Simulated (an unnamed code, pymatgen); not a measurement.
**ScC₆: calculated diffraction lines**

```cif
data_sample
_cell_length_a 3.91500
_cell_length_b 3.91500
_cell_length_c 3.91500
_cell_angle_alpha 90.0000
_cell_angle_beta 90.0000
_cell_angle_gamma 90.0000
_space_group_name_H-M_alt 'Pm-3m'
_space_group_IT_number 221
loop_
_space_group_symop_operation_xyz
  'x,y,z'
  '-x,-y,-z'
  '-y,x,z'
  'y,-x,-z'
  '-x,-y,z'
  'x,y,-z'
  'y,-x,z'
  '-y,x,-z'
  'x,-y,-z'
  '-x,y,z'
  '-y,-x,-z'
  'y,x,z'
  '-x,y,-z'
  'x,-y,z'
  'y,x,-z'
  '-y,-x,z'
  'z,x,y'
  '-z,-x,-y'
  'z,-y,x'
  '-z,y,-x'
  'z,-x,-y'
  '-z,x,y'
  'z,y,-x'
  '-z,-y,x'
  '-z,x,-y'
  'z,-x,y'
  '-z,-y,-x'
  'z,y,x'
  '-z,-x,y'
  'z,x,-y'
  '-z,y,x'
  'z,-y,-x'
  'y,z,x'
  '-y,-z,-x'
  'x,z,-y'
  '-x,-z,y'
  '-y,z,-x'
  'y,-z,x'
  '-x,z,y'
  'x,-z,-y'
  '-y,-z,x'
  'y,z,-x'
  '-x,-z,-y'
  'x,z,y'
  'y,-z,-x'
  '-y,z,x'
  'x,-z,y'
  '-x,z,-y'
loop_
_atom_site_label
_atom_site_type_symbol
_atom_site_fract_x
_atom_site_fract_y
_atom_site_fract_z
_atom_site_occupancy
  Sc1 Sc 0.000000 0.000000 0.000000 1
  C1 C 0.500000 0.500000 0.83066 1
```

The structure is made up (other elements in a known structure type) and was relaxed with DFT (PBE) in that symmetry; it need not be stable.

Q: Which lines appear with X-rays of λ = 0.6199 Å between 2° and 50°, and how strong are they (all lines; isotropic B of 1.19 Å² (Sc) and 1.96 Å² (C))?

| 2θ (°) | d (Å) | I | hkl |
| --- | --- | --- | --- |
| 9.082 | 3.9150 | 4.8 | 100 |
| 12.857 | 2.7683 | 100.0 | 110 |
| 15.763 | 2.2603 | 93.8 | 111 |
| 18.221 | 1.9575 | 41.9 | 200 |
| 20.394 | 1.7508 | 44.9 | 210 |
| 22.364 | 1.5983 | 6.5 | 211 |
| 25.879 | 1.3842 | 8.7 | 220 |
| 27.479 | 1.3050 | 32.7 | 221, 300 |
| 28.997 | 1.2380 | 25.4 | 310 |
| 30.446 | 1.1804 | 8.9 | 311 |
| 31.835 | 1.1302 | 0.6 | 222 |
| 33.172 | 1.0858 | 1.6 | 320 |
| 34.462 | 1.0463 | 10.0 | 321 |
| 36.924 | 0.9788 | 2.1 | 400 |
| 38.104 | 0.9495 | 6.1 | 322, 410 |
| 39.253 | 0.9228 | 5.9 | 330, 411 |
| 40.375 | 0.8982 | 0.6 | 331 |
| 41.471 | 0.8754 | 2.0 | 420 |
| 42.545 | 0.8543 | 7.5 | 421 |
| 43.597 | 0.8347 | 3.3 | 332 |
| 45.642 | 0.7991 | 0.4 | 422 |
| 46.638 | 0.7830 | 0.4 | 430, 500 |
| 47.618 | 0.7678 | 3.0 | 431, 510 |
| 48.583 | 0.7534 | 1.9 | 511, 333 |

The strongest lines are 110 at 12.86°, 111 at 15.76° and 210 at 20.39°. These are simulated lines (pymatgen; kinematic powder X-ray diffraction, neutral independent atoms without anomalous dispersion, Lorentz-polarisation factor of an unpolarised beam without monochromator).

Intensity goes as |F|² × multiplicity × Lorentz-polarisation factor, with F = Σ f exp(−B s²) × Σ exp 2πi(hx + ky + lz) over the elements, s = sin θ/λ (f in electrons):

| hkl | s (Å⁻¹) | Sc: f·T × phase sum | C: f·T × phase sum | abs F | m | LP | I |
| --- | --- | --- | --- | --- | --- | --- | --- |
| 110 | 0.181 | 15.12 × (1.00) | 3.60 × (0.06) | 15.3 | 12 | 156.6 | 100.0 |
| 320 | 0.460 | 7.18 × (1.00) | 1.17 × (-2.94) | 3.7 | 24 | 21.8 | 1.6 |
| 331 | 0.557 | 5.46 × (1.00) | 0.88 × (-3.02) | 2.8 | 24 | 14.1 | 0.6 |

For 110, |F| is 42 % of what all atoms in phase would give; for 331 it is 26 %.

Predict the lines for neutrons of λ = 1 Å, 0° to 65° (lines of intensity 0.5 or more), with isotropic B of 1.46 Å² (Sc) and 2.3 Å² (C).

```csv
2θ (°),d (Å),I,hkl
14.675,3.9150,14.6,100
20.811,2.7683,39.4,110
25.560,2.2603,100.0,111
29.598,1.9575,53.9,200
33.187,1.7508,27.2,210
36.460,1.5983,5.2,211
42.351,1.3842,6.5,220
45.057,1.3050,88.0,"221, 300"
47.640,1.2380,64.2,310
50.122,1.1804,9.1,311
52.516,1.1302,0.6,222
54.836,1.0858,0.8,320
57.092,1.0463,13.0,321
61.442,0.9788,7.5,400
63.549,0.9495,9.8,"322, 410"
```

The strongest lines are 111 at 25.56°, 221+300 at 45.06° and 310 at 47.64°. Calculated with pymatgen: kinematic powder neutron diffraction, constant wavelength, bound coherent scattering lengths of natural elements, Lorentz factor 1/(sin² θ cos θ), nuclear scattering alone.

Intensity goes as |F|² × multiplicity × Lorentz factor, with F = Σ b exp(−B s²) × Σ exp 2πi(hx + ky + lz) over the elements, s = sin θ/λ (b in fm):

| hkl | s (Å⁻¹) | Sc: b·T × phase sum | C: b·T × phase sum | abs F | m | L | I |
| --- | --- | --- | --- | --- | --- | --- | --- |
| 111 | 0.221 | 11.44 × (1.00) | 5.94 × (2.91) | 28.7 | 8 | 21.0 | 100.0 |
| 210 | 0.286 | 10.91 × (1.00) | 5.51 × (0.03) | 11.1 | 24 | 12.8 | 27.2 |
| 200 | 0.255 | 11.17 × (1.00) | 5.72 × (2.94) | 28.0 | 6 | 15.9 | 53.9 |

For 111, |F| is 61 % of what all atoms in phase would give; for 210 it is 25 %.

Scattering powers: Sc Z = 21, b = 12.29 fm and C Z = 6, b = 6.646 fm.

Wall times of the underlying runs (ScC6), all on 4 threads of Arm Neoverse V2, shared host:

| program | run | level | atoms | k-mesh | cutoff | wall time |
| --- | --- | --- | --- | --- | --- | --- |
| pymatgen | X-ray powder pattern | – | – | – | – | 1.1 s |
| pymatgen | neutron powder pattern | – | – | – | – | 1.1 s |
| unnamed code | cell relaxation | PBE | 7 | 6×6×6 | 420 eV | 7.7 s |

[Logs are printed without paths, hosts, clocks, repeated set-up lines and the standing remarks that a program may print on its own settings, such as how far it seeks lower states.]

[A formula made up here can match a known compound.]
